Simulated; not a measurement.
## B on Ti(0001): change of the work function

How does B on the fcc site change the work function of Ti(0001) as the layer fills?

Calculated with an electronic-structure code; plane-wave DFT, PBE, built-in PAW.

## 1. Starting point

The cell holds 4 atoms: 4 Ti. Cell: a = 2.950 Å, b = 2.950 Å, c = 25.027 Å, α = 90.0°, β = 90.0°, γ = 60.0°. Vacuum lies along c.

## 2. The clean slab

The bare slab comes first, as the zero from which every change is counted. The two lowest layers are held at bulk places and the upper ones relax. The dipole correction removes the false field that a one-sided slab makes across the periodic vacuum, so each face gets a flat vacuum level of its own.

File input.yaml:

```yaml
crystal:
  lattice:
    - [2.95, 0.0, 0.0]
    - [1.475, 2.5547749412, 0.0]
    - [0.0, 0.0, 25.0269]
  atoms:
    - { symbol: Ti, position: [0.6666666667, 0.6666666667, 0.3596130564] }
    - { symbol: Ti, position: [0.0, 0.0, 0.4532043521] }
    - { symbol: Ti, position: [0.6666666667, 0.6666666667, 0.5467956479] }
    - { symbol: Ti, position: [0.0, 0.0, 0.6403869436] }
kpoints:
  mp_grid: { grid: [12, 12, 1] }
hamiltonian:
  xc: pbe
scf:
  occupations: { method: fermi_dirac, width: 0.1 }
  convergence: { dr2_threshold: 1.0e-08 }
efield:
  axis: 3
  dipole_correction: true
  ramp_position: 0.97
  ramp_width: 0.06
relax:
  f_tol: 0.02
  max_steps: 60
  constraints: [{ sites: [0, 1] }]
output:
  write_potential: true
  write_density: true
  volumetric_format: npy
```

On the command line:

```sh
$ dft run input.yaml --threads 4 --pin off --max-ram 16384MiB --backend cpu --events-out ev --progress --plain --runs-dir out
```

Numbers of over 12 decimals in the logs are rounded to 6 here.

The program printed:

```text
Engine: dft, aarch64-unknown-linux-gnu
Pseudopotentials: kind: paw
Pseudopotential: Ti, paw, valence charge 12, recommended cutoff 420 eV (normal), Ti.paw
Functional definition: PBE
  parameter kappa = 0.804
  parameter beta = 0.066725
  exchange = pbe_x(kappa = kappa, mu = beta*pi^2/3)
  correlation = pbe_c(beta = beta)
Crystal: 4 atoms, lattice volume = 188.617 Å³
Basis set: ecut = 420 eV, 3611 PW (Γ), exchange–correlation on 40×40×360 points (8 copies of the dense FFT grid, shifted against one another)
Bands: 29, of which v1, the nominal top of the filled ones, is band 24 counted from 1 (23 counted from 0)
Symmetry: 6 space group operations
k-points: 19 of 144 (time reversal used)
Non-local potential: Ti, projectors of the file, l = 0: 3, l = 1: 2, l = 2: 3, l = 3: 1
PAW form: soft (Blöchl's): semilocal exchange-correlation on the pseudo side does not see the compensation charge
PAW one-centre angular grid: Ti, 590 points (default); XC on 64 Gauss nodes
Initial density: superposition of atomic densities (neutral atoms: chi_scale 0, normalization atom), corrected by the library's trained network
Initial wavefunctions: pseudopotential atomic-orbital guess
Functional: x = pbe(κ = 0.804, μ = 0.219515), c = pbe(β = 0.066725)
SCF iter   1: F=—  HF=-9996.827743 eV  |F-HF|=—  |Δ(HF+E_count)|=         —  Δρ=6.22e-3  dr2=3.89e-1  ethr=1.77e-3  p=0.000 e·Å  D=5.72e-14 V/Å  ΔV_dip=-0.00 eV  dr2_dipole=9.47e-6  V_vac-E_F(+/−)=4.09/4.09 eV  ⟨swp⟩=7.0  Hψ=5629  notcnv=0
efield: sawtooth ramp at fractional position 0.9700 (set: `efield.ramp_position`, or a place that a band, a saddle search or an elastic batch's reference lends), width 0.0600; the density the first Hamiltonian is built on has a dipole p = 0.000 e·Å; the dipole correction subtracts the counter field D = 5.72e-14 V/Å, which shifts the + side's vacuum level by -0.00 eV against the − side's; the planar-averaged density in the ramp window peaks in size at 3.0e-5 e/Å³
automatic band count: the SCF goes on with 34 bands, as 29 were too few: the levels above may hold too much charge
preconditioner: auto → LDOS  [metal: Δε(μ)=0.033 eV  Ē_g=2.762 eV  σ=0.100 eV  W_gap=0.08  n_scr=16 (ndim 8)  ℏωp=10.8 eV  f_vac=0.550  D(μ)=8.41/eV (n_scr^D=88)  β→1.0]
SCF iter   2: F=—  HF=-9996.820566 eV  |F-HF|=—  |Δ(HF+E_count)|=   7.18e-3  Δρ=2.07e-3  dr2=1.66e-2  ethr=8.11e-4  p=-0.000 e·Å  D=-3.83e-5 V/Å  ΔV_dip=0.00 eV  dr2_dipole=2.48e-6  V_vac-E_F(+/−)=4.36/4.36 eV  ⟨swp⟩=1.9  Hψ=850  notcnv=0
SCF iter   3: F=—  HF=-9996.820324 eV  |F-HF|=—  |Δ(HF+E_count)|=   2.43e-4  Δρ=7.15e-4  dr2=2.59e-3  ethr=3.45e-5  p=-0.000 e·Å  D=-4.47e-5 V/Å  ΔV_dip=0.00 eV  dr2_dipole=9.85e-8  V_vac-E_F(+/−)=4.36/4.36 eV  ⟨swp⟩=2.1  Hψ=828  notcnv=0
SCF iter   4: F=—  HF=-9996.820197 eV  |F-HF|=—  |Δ(HF+E_count)|=   1.27e-4  Δρ=1.83e-4  dr2=7.43e-5  ethr=5.40e-6  p=-0.000 e·Å  D=-7.22e-6 V/Å  ΔV_dip=0.00 eV  dr2_dipole=6.13e-7  V_vac-E_F(+/−)=4.39/4.39 eV  ⟨swp⟩=2.0  Hψ=788  notcnv=0
SCF iter   5: F=—  HF=-9996.820294 eV  |F-HF|=—  |Δ(HF+E_count)|=   9.74e-5  Δρ=1.05e-4  dr2=4.27e-5  ethr=1.55e-7  p=-0.000 e·Å  D=-6.02e-6 V/Å  ΔV_dip=0.00 eV  dr2_dipole=2.14e-9  V_vac-E_F(+/−)=4.40/4.40 eV  ⟨swp⟩=3.4  Hψ=1271  notcnv=0
SCF iter   6: F=—  HF=-9996.820299 eV  |F-HF|=—  |Δ(HF+E_count)|=   5.17e-6  Δρ=3.45e-5  dr2=6.91e-6  ethr=8.90e-8  p=0.000 e·Å  D=5.34e-6 V/Å  ΔV_dip=-0.00 eV  dr2_dipole=4.49e-12  V_vac-E_F(+/−)=4.41/4.41 eV  ⟨swp⟩=2.2  Hψ=859  notcnv=0
SCF iter   7: F=—  HF=-9996.820326 eV  |F-HF|=—  |Δ(HF+E_count)|=   2.63e-5  Δρ=9.73e-6  dr2=2.31e-7  ethr=1.44e-8  p=0.000 e·Å  D=4.34e-6 V/Å  ΔV_dip=-0.00 eV  dr2_dipole=2.61e-10  V_vac-E_F(+/−)=4.41/4.41 eV  ⟨swp⟩=1.5  Hψ=670  notcnv=0
SCF iter   8: F=—  HF=-9996.820326 eV  |F-HF|=—  |Δ(HF+E_count)|=   3.11e-7  Δρ=4.96e-6  dr2=7.05e-8  ethr=4.82e-10  p=0.000 e·Å  D=3.41e-6 V/Å  ΔV_dip=-0.00 eV  dr2_dipole=1.15e-11  V_vac-E_F(+/−)=4.41/4.41 eV  ⟨swp⟩=3.0  Hψ=1249  notcnv=0
SCF iter   9: F=-9996.820326 eV  HF=-9996.820326 eV  |F-HF|=4.66e-9  |Δ(HF+E_count)|=   1.10e-8  Δρ=1.31e-6  dr2=3.16e-9  ethr=2.08e-11  p=0.000 e·Å  D=1.86e-6 V/Å  ΔV_dip=-0.00 eV  dr2_dipole=2.64e-11  V_vac-E_F(+/−)=4.41/4.41 eV  ⟨swp⟩=7.9  Hψ=4145  notcnv=0
SCF 1 converged in 9 iterations: F = -9996.820326 eV  dr2 = 3.16e-9
  greatest PAW one-centre occupation: 0.999 electrons in one spin orbital (limit 2), on the Ti atom at site 2 (counted from 0), in its partial waves of l = 0
relax step   1: F+E_penalty+E_count = -9996.82032589 eV  Δ(F+E_penalty+E_count) = +0.000e0 eV  max|allowed force component| = 6.136e-1 eV/Å  Δτ_max = 0.0000 Å  (9 SCF iters, accepted)
Bands: 34, of which v1, the nominal top of the filled ones, is band 24 counted from 1 (23 counted from 0)
Initial density: handed on by an earlier stage of this run
Initial wavefunctions: those handed on with the density
SCF iter   1: F=—  HF=-9997.020719 eV  |F-HF|=—  |Δ(HF+E_count)|=         —  Δρ=1.54e-2  dr2=3.23e0  ethr=3.10e-3  p=0.000 e·Å  D=6.90e-7 V/Å  ΔV_dip=-0.00 eV  dr2_dipole=2.03e-1  V_vac-E_F(+/−)=4.45/4.45 eV  ⟨swp⟩=4.8  Hψ=1854  notcnv=0
efield: sawtooth ramp at fractional position 0.9700 (set: `efield.ramp_position`, or a place that a band, a saddle search or an elastic batch's reference lends), width 0.0600; the density the first Hamiltonian is built on has a dipole p = 0.000 e·Å; the dipole correction subtracts the counter field D = 6.90e-7 V/Å, which shifts the + side's vacuum level by -0.00 eV against the − side's; the planar-averaged density in the ramp window peaks in size at 8.7e-6 e/Å³
preconditioner: auto → LDOS  [metal: Δε(μ)=0.006 eV  Ē_g=2.864 eV  σ=0.100 eV  W_gap=0.02  n_scr=16 (ndim 8)  ℏωp=10.8 eV  f_vac=0.560  D(μ)=7.32/eV (n_scr^D=62)  β→1.0]
SCF iter   2: F=—  HF=-9996.896701 eV  |F-HF|=—  |Δ(HF+E_count)|=   1.24e-1  Δρ=7.26e-3  dr2=5.18e-1  ethr=3.10e-3  p=0.018 e·Å  D=1.74e-2 V/Å  ΔV_dip=-0.44 eV  dr2_dipole=8.81e-2  V_vac-E_F(+/−)=4.00/4.43 eV  ⟨swp⟩=2.1  Hψ=1128  notcnv=0
SCF iter   3: F=—  HF=-9996.864918 eV  |F-HF|=—  |Δ(HF+E_count)|=   3.18e-2  Δρ=2.42e-3  dr2=6.44e-2  ethr=1.08e-3  p=0.007 e·Å  D=6.93e-3 V/Å  ΔV_dip=-0.17 eV  dr2_dipole=1.04e-2  V_vac-E_F(+/−)=4.26/4.43 eV  ⟨swp⟩=2.1  Hψ=988  notcnv=0
SCF iter   4: F=—  HF=-9996.859779 eV  |F-HF|=—  |Δ(HF+E_count)|=   5.14e-3  Δρ=9.85e-4  dr2=8.07e-3  ethr=1.34e-4  p=0.007 e·Å  D=6.69e-3 V/Å  ΔV_dip=-0.17 eV  dr2_dipole=2.47e-3  V_vac-E_F(+/−)=4.26/4.43 eV  ⟨swp⟩=2.1  Hψ=974  notcnv=0
SCF iter   5: F=—  HF=-9996.859571 eV  |F-HF|=—  |Δ(HF+E_count)|=   2.08e-4  Δρ=1.72e-4  dr2=9.56e-5  ethr=1.68e-5  p=0.006 e·Å  D=5.68e-3 V/Å  ΔV_dip=-0.14 eV  dr2_dipole=1.68e-5  V_vac-E_F(+/−)=4.29/4.43 eV  ⟨swp⟩=1.9  Hψ=759  notcnv=0
SCF iter   6: F=—  HF=-9996.859598 eV  |F-HF|=—  |Δ(HF+E_count)|=   2.75e-5  Δρ=9.00e-5  dr2=6.59e-5  ethr=1.99e-7  p=0.005 e·Å  D=5.13e-3 V/Å  ΔV_dip=-0.13 eV  dr2_dipole=5.10e-6  V_vac-E_F(+/−)=4.30/4.43 eV  ⟨swp⟩=2.3  Hψ=888  notcnv=0
SCF iter   7: F=—  HF=-9996.859606 eV  |F-HF|=—  |Δ(HF+E_count)|=   8.13e-6  Δρ=5.04e-5  dr2=8.15e-6  ethr=1.37e-7  p=0.005 e·Å  D=4.68e-3 V/Å  ΔV_dip=-0.12 eV  dr2_dipole=1.85e-6  V_vac-E_F(+/−)=4.31/4.43 eV  ⟨swp⟩=1.7  Hψ=678  notcnv=0
SCF iter   8: F=—  HF=-9996.859637 eV  |F-HF|=—  |Δ(HF+E_count)|=   3.11e-5  Δρ=1.65e-5  dr2=1.25e-6  ethr=1.70e-8  p=0.005 e·Å  D=4.37e-3 V/Å  ΔV_dip=-0.11 eV  dr2_dipole=3.61e-8  V_vac-E_F(+/−)=4.32/4.43 eV  ⟨swp⟩=2.5  Hψ=1020  notcnv=0
SCF iter   9: F=—  HF=-9996.859637 eV  |F-HF|=—  |Δ(HF+E_count)|=   1.30e-7  Δρ=6.35e-6  dr2=1.45e-7  ethr=2.60e-9  p=0.004 e·Å  D=4.27e-3 V/Å  ΔV_dip=-0.11 eV  dr2_dipole=6.59e-9  V_vac-E_F(+/−)=4.32/4.43 eV  ⟨swp⟩=2.1  Hψ=814  notcnv=0
SCF iter  10: F=—  HF=-9996.859637 eV  |F-HF|=—  |Δ(HF+E_count)|=   2.23e-8  Δρ=1.77e-6  dr2=1.75e-8  ethr=3.01e-10  p=0.004 e·Å  D=4.25e-3 V/Å  ΔV_dip=-0.11 eV  dr2_dipole=1.63e-9  V_vac-E_F(+/−)=4.32/4.43 eV  ⟨swp⟩=2.6  Hψ=940  notcnv=0
SCF iter  11: F=-9996.859637 eV  HF=-9996.859637 eV  |F-HF|=8.57e-10  |Δ(HF+E_count)|=   7.38e-9  Δρ=6.03e-7  dr2=2.44e-9  ethr=2.08e-11  p=0.004 e·Å  D=4.24e-3 V/Å  ΔV_dip=-0.11 eV  dr2_dipole=4.98e-10  V_vac-E_F(+/−)=4.32/4.43 eV  ⟨swp⟩=9.3  Hψ=3722  notcnv=0
SCF 2 converged in 11 iterations: F = -9996.859637 eV  dr2 = 2.44e-9
  greatest PAW one-centre occupation: 0.999 electrons in one spin orbital (limit 2), on the Ti atom at site 1 (counted from 0), in its partial waves of l = 0
relax step   2: F+E_penalty+E_count = -9996.85963747 eV  Δ(F+E_penalty+E_count) = -3.931e-2 eV  max|allowed force component| = 4.318e-1 eV/Å  Δτ_max = 0.1956 Å  (11 SCF iters, accepted)
iter 1 solved again at ethr=1.59e-3 eV; its pass at ethr=3.10e-3 eV (dr2=7.66e-1 eV) is discarded
SCF iter   1: F=—  HF=-9996.908496 eV  |F-HF|=—  |Δ(HF+E_count)|=         —  Δρ=7.69e-3  dr2=8.62e-1  ethr=1.59e-3  p=0.004 e·Å  D=4.24e-3 V/Å  ΔV_dip=-0.11 eV  dr2_dipole=4.10e-2  V_vac-E_F(+/−)=4.31/4.42 eV  ⟨swp⟩=1.0  Hψ=2302  notcnv=0
efield: sawtooth ramp at fractional position 0.9700 (set: `efield.ramp_position`, or a place that a band, a saddle search or an elastic batch's reference lends), width 0.0600; the density the first Hamiltonian is built on has a dipole p = 0.004 e·Å; the dipole correction subtracts the counter field D = 4.24e-3 V/Å, which shifts the + side's vacuum level by -0.11 eV against the − side's; the planar-averaged density in the ramp window peaks in size at 7.3e-6 e/Å³
preconditioner: auto → LDOS  [metal: Δε(μ)=0.012 eV  Ē_g=2.791 eV  σ=0.100 eV  W_gap=0.03  n_scr=16 (ndim 8)  ℏωp=10.8 eV  f_vac=0.555  D(μ)=7.84/eV (n_scr^D=74)  β→1.0]
SCF iter   2: F=—  HF=-9996.881424 eV  |F-HF|=—  |Δ(HF+E_count)|=   2.71e-2  Δρ=3.90e-3  dr2=1.36e-1  ethr=1.59e-3  p=-0.001 e·Å  D=-1.03e-3 V/Å  ΔV_dip=0.03 eV  dr2_dipole=2.98e-5  V_vac-E_F(+/−)=4.46/4.44 eV  ⟨swp⟩=2.1  Hψ=803  notcnv=0
SCF iter   3: F=—  HF=-9996.876836 eV  |F-HF|=—  |Δ(HF+E_count)|=   4.59e-3  Δρ=1.02e-3  dr2=7.96e-3  ethr=2.84e-4  p=0.001 e·Å  D=1.33e-3 V/Å  ΔV_dip=-0.03 eV  dr2_dipole=4.47e-4  V_vac-E_F(+/−)=4.39/4.43 eV  ⟨swp⟩=2.0  Hψ=893  notcnv=0
SCF iter   4: F=—  HF=-9996.876294 eV  |F-HF|=—  |Δ(HF+E_count)|=   5.42e-4  Δρ=2.15e-4  dr2=1.88e-4  ethr=1.66e-5  p=0.001 e·Å  D=1.32e-3 V/Å  ΔV_dip=-0.03 eV  dr2_dipole=4.33e-5  V_vac-E_F(+/−)=4.39/4.43 eV  ⟨swp⟩=2.0  Hψ=779  notcnv=0
SCF iter   5: F=—  HF=-9996.876314 eV  |F-HF|=—  |Δ(HF+E_count)|=   2.03e-5  Δρ=8.59e-5  dr2=4.19e-5  ethr=3.92e-7  p=0.002 e·Å  D=1.54e-3 V/Å  ΔV_dip=-0.04 eV  dr2_dipole=6.00e-6  V_vac-E_F(+/−)=4.39/4.42 eV  ⟨swp⟩=2.3  Hψ=962  notcnv=0
SCF iter   6: F=—  HF=-9996.876353 eV  |F-HF|=—  |Δ(HF+E_count)|=   3.85e-5  Δρ=3.19e-5  dr2=6.27e-6  ethr=8.73e-8  p=0.002 e·Å  D=1.75e-3 V/Å  ΔV_dip=-0.04 eV  dr2_dipole=2.46e-7  V_vac-E_F(+/−)=4.38/4.42 eV  ⟨swp⟩=2.0  Hψ=789  notcnv=0
SCF iter   7: F=—  HF=-9996.876383 eV  |F-HF|=—  |Δ(HF+E_count)|=   3.04e-5  Δρ=1.32e-5  dr2=9.85e-7  ethr=1.31e-8  p=0.002 e·Å  D=1.88e-3 V/Å  ΔV_dip=-0.05 eV  dr2_dipole=1.33e-7  V_vac-E_F(+/−)=4.38/4.42 eV  ⟨swp⟩=2.1  Hψ=797  notcnv=0
SCF iter   8: F=—  HF=-9996.876384 eV  |F-HF|=—  |Δ(HF+E_count)|=   1.86e-7  Δρ=5.15e-6  dr2=2.26e-7  ethr=2.05e-9  p=0.002 e·Å  D=1.96e-3 V/Å  ΔV_dip=-0.05 eV  dr2_dipole=1.79e-8  V_vac-E_F(+/−)=4.37/4.42 eV  ⟨swp⟩=2.1  Hψ=829  notcnv=0
SCF iter   9: F=-9996.876384 eV  HF=-9996.876384 eV  |F-HF|=5.95e-9  |Δ(HF+E_count)|=   1.34e-8  Δρ=1.63e-6  dr2=7.68e-9  ethr=2.08e-11  p=0.002 e·Å  D=1.99e-3 V/Å  ΔV_dip=-0.05 eV  dr2_dipole=3.83e-10  V_vac-E_F(+/−)=4.37/4.42 eV  ⟨swp⟩=8.6  Hψ=4536  notcnv=0
SCF 3 converged in 9 iterations: F = -9996.876384 eV  dr2 = 7.68e-9
relax step   3: F+E_penalty+E_count = -9996.87638356 eV  Δ(F+E_penalty+E_count) = -1.675e-2 eV  max|allowed force component| = 1.190e-2 eV/Å  Δτ_max = 0.0899 Å  (9 SCF iters, accepted)
NSCF: frozen V_eff on 19 k-points
the band table was solved once a step of the walk had ended and its energy, with any forces and stress, was formed, with the checks that follow a solve (2893 applications of the Hamiltonian). They found nothing against the state; the energy, forces and stress were not computed again (output.eigenvalues in the input reference)
WARN: The input density's exchange-correlation potential varies sharply where the density is thin. Do not read a vacuum level from v_tot or v_xc, or from such a field of the output density. On a cell that repeats whose density bears no net charge and no dipole along the vacuum's axis use v_es (v_loc + v_h of the components); under efield.dipole_correction with no amplitude use v_es + v_field, which holds any external [...]
SCF converged after 9 iterations
Free energy (F): -9996.876384 eV
Harris-Foulkes:  -9996.876384 eV  (|F-HF|=5.95e-9)
Internal energy: -9996.623465 eV  (E = F + TS)
E sigma→0 (E₀):  -9996.749924 eV
Entropy (-TS):   -0.252919 eV (-63.230 meV/atom)
Fermi energy:    2.290332 eV
Dipole field:    D = 0.002018 V/Å  (p = 0.002104 e·Å, saw-weighted, corrected)
Work function:   Φ+ = 4.3729 eV   Φ− = 4.4234 eV
Levels:          The Fermi level and band energies are counted from a zero that moves with the ramp; work functions are not
--- Per-component energies (eV) ---
  E_band       = -1160.708086
  E_kinetic    = 1085.706683
  E_local      = -50168.131695  (includes V_loc(G=0)·N_el)
  E_nonlocal   = 34.277157
  E_hartree    = 24527.751569
  E_xc         = -386.964372
  E_vxc        = -483.802244  (∫ρ·V_xc dr)
  E_paw        = -4190.770097  (= ΣΔE_a)
  E_vpaw       = -684.249600  (= ΣTr[D̂ρ^β])
  E_aug_tail   = 0.000492  (compensation charges beyond the density's cutoff)
  E_efield     = 0.000002  (sawtooth field / dipole correction)
  E_vefield    = 0.000915  (∫n·V_field dr)
  E_ewald      = 19101.506797
  E_smearing   = -0.252919  (= −TS)
  E_closure    = -0.000000  (closes the sum)
  Σ components = -9996.876384   (vs F -9996.876384, Δ=0.00e0)
--- Forces (eV/Å), atoms counted from 1 ---
  atom   1  Ti     0.00000000     0.00000000     0.60717096
  atom   2  Ti     0.00000000    -0.00000000    -0.58698495
  atom   3  Ti     0.00000000     0.00000000    -0.00824482
  atom   4  Ti    -0.00000000    -0.00000000    -0.01190260
  max |Σ_I F_I| component: 3.86e-5 eV/Å
--- Band table (eV; the first three rows and the last of 19) ---
  k-point 0: bands = [... 20 lower, 2.0512, 2.2819, 2.7160, 2.7943, 2.9364, 2.9364, 3.0094, 3.0094, ... 6 higher]
  k-point 1: bands = [... 20 lower, 1.9894, 2.2496, 2.5399, 2.6448, 2.8456, 2.9373, 3.0405, 3.0898, ... 6 higher]
  k-point 2: bands = [... 20 lower, 1.7486, 2.0197, 2.1514, 2.4575, 2.5617, 2.7274, 3.0024, 3.2370, ... 6 higher]
  k-point 18: bands = [... 20 lower, 1.1279, 1.5089, 1.5929, 2.2386, 2.2466, 2.3803, 2.4174, 2.5706, ... 6 higher]
--- Relaxed structure (3 steps of the walk, 3 accepted, 0 SCFs on fresh bases) ---
  F+E_penalty+E_count = -9996.87638356 eV   max|allowed force component| = 1.190e-2 eV/Å
  atoms:
    - { symbol: Ti, position: [0.666667, 0.666667, 0.3596130564] }
    - { symbol: Ti, position: [0.0, 0.0, 0.4532043521] }
    - { symbol: Ti, position: [0.666667, 0.666667, 0.549513] }
    - { symbol: Ti, position: [0, 0, 0.636167] }
```

The job ended after 9.7 s (4 threads of Arm Neoverse V1, shared host; peak memory 0.51 GiB; 37 s of CPU time).

The steps of the relaxation:

| step | energy less that of the first step (eV) | largest force component (eV/Å) |
| --- | --- | --- |
| 1 | 0.0000 | 0.6136 |
| 2 | -0.0393 | 0.4318 |
| 3 | -0.0561 | 0.0119 |

The run keeps the 6 symmetry operations that it works with, so distortions that break them were not tested.

The atoms that moved most (Å):

| atom | dx | dy | dz | length |
| --- | --- | --- | --- | --- |
| Ti4 | 0.000 | 0.000 | -0.106 | 0.106 |
| Ti3 | 0.000 | 0.000 | 0.068 | 0.068 |

The relaxed structure:

```xyz
4
Lattice="2.9500 0.0000 0.0000 1.4750 2.5548 0.0000 0.0000 0.0000 25.0269" Properties=species:S:1:pos:R:3
Ti    2.9500    1.7032    9.0000
Ti    0.0000    0.0000   11.3423
Ti    2.9500    1.7032   13.7526
Ti    0.0000    0.0000   15.9213
```

Numbers from this step:

| Property | Result |
| --- | --- |
| energy at zero smearing | -9996.7499 eV |
| work function, upper face | 4.373 eV |
| work function, lower face | 4.423 eV |
| dipole along the normal | 0.002104 e·Å |
| step between the vacuum levels | -0.05051 eV |

Running mean over 2.342 Å of the planar mean; the ramp of the sawtooth is left out. Table of electron's electrostatic potential energy less the Fermi level by z:

| z (Å) | electron's electrostatic potential energy less the Fermi level (eV) |
| --- | --- |
| 3.5 | 4.42 |
| 4.0 | 4.42 |
| 4.5 | 4.42 |
| 5.0 | 4.40 |
| 5.5 | 4.36 |
| 6.0 | 4.24 |
| 6.5 | 3.89 |
| 7.0 | 2.89 |
| 7.5 | 0.393 |
| 8.0 | -3.13 |
| 8.5 | -5.88 |
| 9.0 | -6.74 |
| 9.5 | -6.71 |
| 10.0 | -6.59 |
| 10.5 | -6.56 |
| 11.0 | -6.58 |
| 11.5 | -6.56 |
| 12.0 | -6.38 |
| 12.5 | -6.24 |
| 13.0 | -6.32 |
| 13.5 | -6.57 |
| 14.0 | -6.94 |
| 14.5 | -7.53 |
| 15.0 | -7.68 |
| 15.5 | -7.32 |
| 16.0 | -6.81 |
| 16.5 | -5.57 |
| 17.0 | -2.61 |
| 17.5 | 0.849 |
| 18.0 | 3.07 |
| 18.5 | 3.92 |
| 19.0 | 4.22 |
| 19.5 | 4.32 |
| 20.0 | 4.36 |
| 20.5 | 4.37 |
| 21.0 | 4.37 |
| 21.5 | 4.37 |

The relaxation took 3 steps and lowered the energy by 0.056 eV; the largest force on the free atoms ends at 0.012 eV/Å.

The work function of the upper face is 4.37 eV.

(Part 1 of 4 ends here.)

[Logs are printed without paths, hosts, clocks, repeated set-up lines and the standing remarks that a program may print on its own settings, such as how far it seeks lower states.]

[Hosts, paths, dates, database ids (printed as entryN), source tags and the programs' standing remarks are cut or masked in the printed files.]

[Maps of the electrostatic potential energy from the program leave out the sawtooth potential of an applied field or a dipole correction, so their vacuum need not be flat; planar profiles and work functions include it.]
